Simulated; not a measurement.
Records of electronic-structure calculations.

**BSe (built on the sites of a database entry of GaS): phonons and vibrational spectra**

Symmetry: R-3m, No. 166, trigonal system. Conventional cell: a = 3.238 Å, b = 3.238 Å, c = 21.951 Å, α = 90.00°, β = 90.00°, γ = 120.00°. Nearest to B lie 1 B at 1.68 Å and 3 Se at 2.09 Å. Nearest to Se lie 3 B at 2.09 Å. Farther neighbours and most contacts between anions are not listed.

```
B Se
1.0
     1.61924    0.93487    7.31705
    -1.61924    0.93487    7.31705
     0.00000   -1.86973    7.31705
B Se
2 2
Direct
  0.96173 0.96173 0.96173
  0.03827 0.03827 0.03827
  0.25301 0.25301 0.25301
  0.74699 0.74699 0.74699
```

```yaml
method: DFT PBEsol, scalar-relativistic, plane waves, PAW
program: unnamed code
settings_of_one_run: cutoff 420 eV, 9×9×9 k-mesh, 3×3×3 q-mesh, fixed occupations
cost: 5 runs, 12 min in all on 8 threads of INTEL XEON PLATINUM 8581C at 2.10GHz (Emerald Rapids), shared host (the runs of this entry)
notes: The structure was built from a prototype and need not be the compound’s stable phase. The program’s warnings: phonon interpolation lacks quadrupole term, rigid motions above zero and vibrations at or below zero. The program warns that the interpolation holds no quadrupole term, so branches close to Γ can be off in this crystal. The starting cell was built on a prototype and not taken from a measurement, so the phase need not exist. With the field response the log warns that the k mesh is coarse for the force constants too, so the frequencies may not be converged. These are harmonic frequencies at zero temperature: anharmonic shifts, linewidths and thermal expansion are left out.
space_group_after_relaxation_within_0p01_a: R-3m
volume_per_atom: 16.6 Å³
gap_on_the_k_mesh: 1.98 eV
highest_optical_mode_at_the_zone_centre_no_lo_to_term: 1033 cm⁻¹
top_of_the_zone_centre_spectrum_with_the_field: 1033 cm⁻¹
lowest_optical_zone_centre_mode: 126 cm⁻¹
mean_high_frequency_dielectric_constant: 7.05
mean_static_dielectric_constant: 7.34
largest_born_charge_third_of_the_trace: 0.63 e
lowest_mode_on_the_q_mesh_acoustic_modes_at_gamma_apart: 13.4 cm⁻¹
highest_frequency_on_the_path_or_at_a_solved_wavevector: 1033 cm⁻¹
imaginary_modes_on_the_3x3x3_q_mesh: none
```

No mode is imaginary at the 6 irreducible wavevectors solved, but between them the interpolated path dips to 8.1i cm⁻¹, so stability is not settled. Without the field, the optical modes at Γ span 126 to 1033 cm⁻¹.

[Logs are printed without paths, hosts, clocks, repeated set-up lines and the standing remarks that a program may print on its own settings, such as how far it seeks lower states.]

[Hosts, paths, dates, database ids (printed as entryN), source tags and the programs' standing remarks are cut or masked in the printed files.]
